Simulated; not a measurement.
# Rb2CoF6 (started from the K2PtCl6 type) (Fm-3m): how robust is the cRPA U?, part 2 of 2

What does U in Rb2CoF6 (started from the K2PtCl6 type) (Fm-3m) depend on besides the window?

Constrained RPA on LDA, plane waves, PAW.

So far. Step 3 (Changed: 2×2×2 mesh): On the Co t2g shell, screening brings the on-site interaction from 18.0 eV down to U = 5.68 eV. Step 4 (Changed: accuracy high): On the Co t2g shell, screening brings the on-site interaction from 17.9 eV down to U = 5.64 eV.

The structure was built from a prototype and need not be the compound's stable phase.

## (6) Changed: volume +3 %

The cell differs from the one that the last finished run ended in (a 5.735 → 5.792 Å, b 5.735 → 5.792 Å, c 5.735 → 5.792 Å).

The input, input.yaml:

```yaml
crystal:
  lattice:
    - [4.0956205889, 0.0, 4.0956205889]
    - [4.0956205889, 4.0956205889, 0.0]
    - [0.0, 4.0956205889, 4.0956205889]
  atoms:
    - { symbol: Rb, position: [0.25, 0.25, 0.25] }
    - { symbol: Rb, position: [0.75, 0.75, 0.75] }
    - { symbol: Co, position: [0.0, 0.0, 0.0] }
    - { symbol: F, position: [0.218288492, 0.218288492, 0.781711508] }
    - { symbol: F, position: [0.781711508, 0.781711508, 0.218288492] }
    - { symbol: F, position: [0.218288492, 0.781711508, 0.218288492] }
    - { symbol: F, position: [0.781711508, 0.218288492, 0.781711508] }
    - { symbol: F, position: [0.781711508, 0.218288492, 0.218288492] }
    - { symbol: F, position: [0.218288492, 0.781711508, 0.781711508] }
kpoints:
  mp_grid: { grid: [8, 8, 8] }
hamiltonian:
  xc: lda
scf:
  occupations: { method: gaussian, width: 0.08 }
  n_extra_bands: 19
  max_iter: 150
  lower_state_search: "off"
output:
  crpa:
    kmesh: [4, 4, 4]
    target_bands: [v3, v1]
    projections: [{ species: Co, l: d, shell: 3, orbitals: [dxz, dyz, dxy] }]
  local_orbitals:
    kmesh: [8, 8, 8]
    orbitals: [{ species: Co, l: d, shell: 3, orbitals: [dxz, dyz, dxy] }]
    window: { bands: [v3, v1] }
    seedname: lo
```

Run with:

```console
$ dft run input.yaml --threads 4 --pin off --max-ram 14745MiB --backend cpu --events-out ev --progress --plain --runs-dir out
```

Numbers of over 12 decimals in the logs are rounded to 6 here.

The program printed:

```text
[...]
Crystal: 9 atoms, lattice volume = 137.401 Å³
Basis set: ecut = 420 eV, 2733 PW (Γ)
Bands: 58, of which v1, the nominal top of the filled ones, is band 39 counted from 1 (38 counted from 0)
Symmetry: 48 space group operations
[...]
k-points: 29 of 512
[...]
k-point 28: bands = [... 35 lower, 1.2324, 2.7539, 2.7539, 2.8596, 4.7507, 4.9394, 12.2374, 12.2664, ... 15 higher]
[...]
χ-basis size per q: N_G = 468..531
[...]
Site 2, 3D, 3 of 5 d orbitals (Wannier functions 1, 2, 3; wannier90's mr 2, 3, 5):
      screened: U = 5.6211 eV, U' = 4.6406 eV, J = 0.4178 eV
      screened, to within: U = 7.1e-3 eV, U' = 7.1e-3 eV, J = 5.3e-4 eV
      bare: V = 17.8462 eV, V' = 16.4774 eV, J = 0.5637 eV
[...]
[key lines of the parts left out:]
SCF converged after 11 iterations
Free energy (F): -16170.817864 eV
Fermi energy:    2.868195 eV
```

It took 1.7 min on 4 threads of Arm Neoverse V2, shared host; peak memory 1 GiB.

Numbers from this step:

```
U                                                 : 5.621 eV
U prime (inter-orbital)                           : 4.641 eV
J                                                 : 0.4178 eV
bare V                                            : 17.85 eV
bare J                                            : 0.5637 eV
stated bound on U                                 : 0.007043 eV
U over bare V                                     : 0.3150
electrons in the window                           : 5.000
head of the constrained inverse dielectric matrix : 0.4190
least eigenvalue of the projection's overlap      : 0.6366
target functions                                  : 3
bands in the sums                                 : 78
r.m.s. miss of the model bands                    : 4.35e-5 eV
width of the target bands                         : 0.2215 eV
weight of the projected orbitals in the window    : 0.6565
```

On the Co t2g shell, screening brings the on-site interaction from 17.8 eV down to U = 5.62 eV.

## (7) Changed: volume -3 %

The cell differs from the one that the last finished run ended in (a 5.792 → 5.677 Å, b 5.792 → 5.677 Å, c 5.792 → 5.677 Å).

Changes to input.yaml since step 6:

```diff
@@ -2,5 +2,5 @@
   lattice:
-    - [4.0956205889, 0.0, 4.0956205889]
-    - [4.0956205889, 4.0956205889, 0.0]
-    - [0.0, 4.0956205889, 4.0956205889]
+    - [4.0144977676, 0.0, 4.0144977676]
+    - [4.0144977676, 4.0144977676, 0.0]
+    - [0.0, 4.0144977676, 4.0144977676]
   atoms:
```

The program printed:

```text
[...]
Crystal: 9 atoms, lattice volume = 129.397 Å³
Basis set: ecut = 420 eV, 2637 PW (Γ)
Bands: 58, of which v1, the nominal top of the filled ones, is band 39 counted from 1 (38 counted from 0)
Symmetry: 48 space group operations
[...]
k-points: 29 of 512
[...]
k-point 28: bands = [... 35 lower, 1.8222, 3.4898, 3.4898, 3.6088, 5.6862, 5.9017, 13.1236, 13.1939, ... 15 higher]
[...]
χ-basis size per q: N_G = 459..483
[...]
Site 2, 3D, 3 of 5 d orbitals (Wannier functions 1, 2, 3; wannier90's mr 2, 3, 5):
      screened: U = 5.6514 eV, U' = 4.6654 eV, J = 0.4216 eV
      screened, to within: U = 6.6e-3 eV, U' = 6.6e-3 eV, J = 5.3e-4 eV
      bare: V = 17.9124 eV, V' = 16.5408 eV, J = 0.5651 eV
[...]
[key lines of the parts left out:]
SCF converged after 11 iterations
Free energy (F): -16170.814269 eV
Fermi energy:    3.617395 eV
```

It took 2.6 min on 4 threads; peak memory 0.93 GiB; 10 min of CPU time.

This step gave:

* U: 5.651 eV
* U prime (inter-orbital): 4.665 eV
* J: 0.4216 eV
* bare V: 17.91 eV
* bare J: 0.5651 eV
* stated bound on U: 0.006568 eV
* U over bare V: 0.3155
* electrons in the window: 5.000
* head of the constrained inverse dielectric matrix: 0.4111
* least eigenvalue of the projection's overlap: 0.6286
* target functions: 3
* bands in the sums: 78
* r.m.s. miss of the model bands: 4.45e-5 eV
* width of the target bands: 0.2498 eV
* weight of the projected orbitals in the window: 0.6532

On the Co t2g shell, screening brings the on-site interaction from 17.9 eV down to U = 5.65 eV.

## (8) Side by side

Times are wall times on 4 threads of Arm Neoverse V2, shared host, good to a factor of about two.

```tsv
run	bare V (eV)	U (eV)	J (eV)	bound on U (eV)	width (eV)	time
target window	17.88	5.637	0.420	0.0068	0.23	99 s
2×2×2 mesh	17.98	5.677	0.420	0.0072	0.23	14 s
accuracy high	17.88	5.638	0.420	0.0024	0.23	1.8 min
volume +3 %	17.85	5.621	0.418	0.0070	0.22	1.7 min
volume -3 %	17.91	5.651	0.422	0.0066	0.25	2.6 min
```

## (9) Summary of results

| Quantity | Value |
| --- | --- |
| target window | U 5.64 eV, J 0.42 eV |
| 2×2×2 mesh | U 5.68 eV, J 0.42 eV |
| accuracy high | U 5.64 eV, J 0.42 eV |
| volume +3 % | U 5.62 eV, J 0.42 eV |
| volume -3 % | U 5.65 eV, J 0.42 eV |

In words: 2×2×2 mesh moves U by +0.04 eV at 0.14 times the time. Accuracy high moves U by +0.0002 eV (within the solver's bounds, for the mean over orbitals). Volume +3 % moves U by −0.02 eV. Volume -3 % moves U by +0.01 eV. The printed bound covers the solver alone, not the mesh, and no denser mesh than the base was run. The parent state is non-magnetic and the interaction static (zero frequency); U depends on the window and the orbitals, so it belongs to this model alone. A model of the t2g bands alone assumes low spin; where the ion is high-spin, as for many Cr, Mn, Fe and Co compounds, the eg bands are needed too.

[Paths, hosts, dates, memory and timing lines, banners, echoed tables and standing remarks are left out of the program output.]

[Logs are printed without paths, hosts, clocks, repeated set-up lines and the standing remarks that a program may print on its own settings, such as how far it seeks lower states.]

[Runs of the session that timed out or met a known fault of the program may be left out.]

[Hosts, paths, dates, database ids (printed as entryN), source tags and the programs' standing remarks are cut or masked in the printed files.]
